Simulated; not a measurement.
Records of electronic-structure calculations.

## The VSi2N4 monolayer between two gates

The cell holds 7 atoms: 4 N, 2 Si and 1 V. Cell: a = 2.866 Å, b = 2.866 Å, c = 43.699 Å, α = 90.0°, β = 90.0°, γ = 120.0°. Vacuum lies along c.

```yaml
method: plane-wave DFT, PBE-D3(BJ), built-in PAW (and 2 further levels or steps)
program: unnamed code
settings_of_one_run: cutoff 420 eV, 60×60×1 k-mesh, Fermi-Dirac occupations, smearing width 0.02585 eV, collinear spin, 1 layers, stack VSi2N4 monolayer, gates two, alike, added electrons 0, PAW set soft 2, distance from the layer to a gate 4.5 Å, starting moments 0 0 -0.04 0.72 -0.04 0 0 μB
cost: 11 runs, 49 min in all on 4 threads of Intel Xeon Platinum 8559C (Emerald Rapids), shared host (the runs of this entry)
notes: The run is spin-polarised, with a total moment of 1.00 μB a cell (absolute 1.18). The program’s warnings: xc potential rough in thin density. The outer anions sit over the metal atoms, one of several polytypes of such layers and not the lowest for every compound.
gap_with_uncharged_gates: 0.149 eV
gate_voltage_at_11x1e13_holes_per_cm2: -4.30 V
gate_voltage_at_6x1e13_electrons_per_cm2: +2.23 V
total_capacitance_near_9x1e13_holes_per_cm2: 4.08 µF/cm²
```

Putting 11×10¹³ holes per cm² on the layer takes -4.30 V on the gates; how far the Fermi level moves against the bands is taken for single layers without spin and with an even electron count alone. Plates 4.5 Å apart on both sides would give 3.94 µF/cm² in vacuum; the computed total runs from 4.0 to 4.39 µF/cm². A value over that of the plates means that the screening charge has its centre outside the outer atoms; a low density of states works the other way.

[Logs are printed without paths, hosts, clocks, repeated set-up lines and the standing remarks that a program may print on its own settings, such as how far it seeks lower states.]

[Hosts, paths, dates, database ids (printed as entryN), source tags and the programs' standing remarks are cut or masked in the printed files.]

[Maps of the electrostatic potential energy from the program leave out the sawtooth potential of an applied field or a dipole correction, so their vacuum need not be flat; planar profiles and work functions include it.]
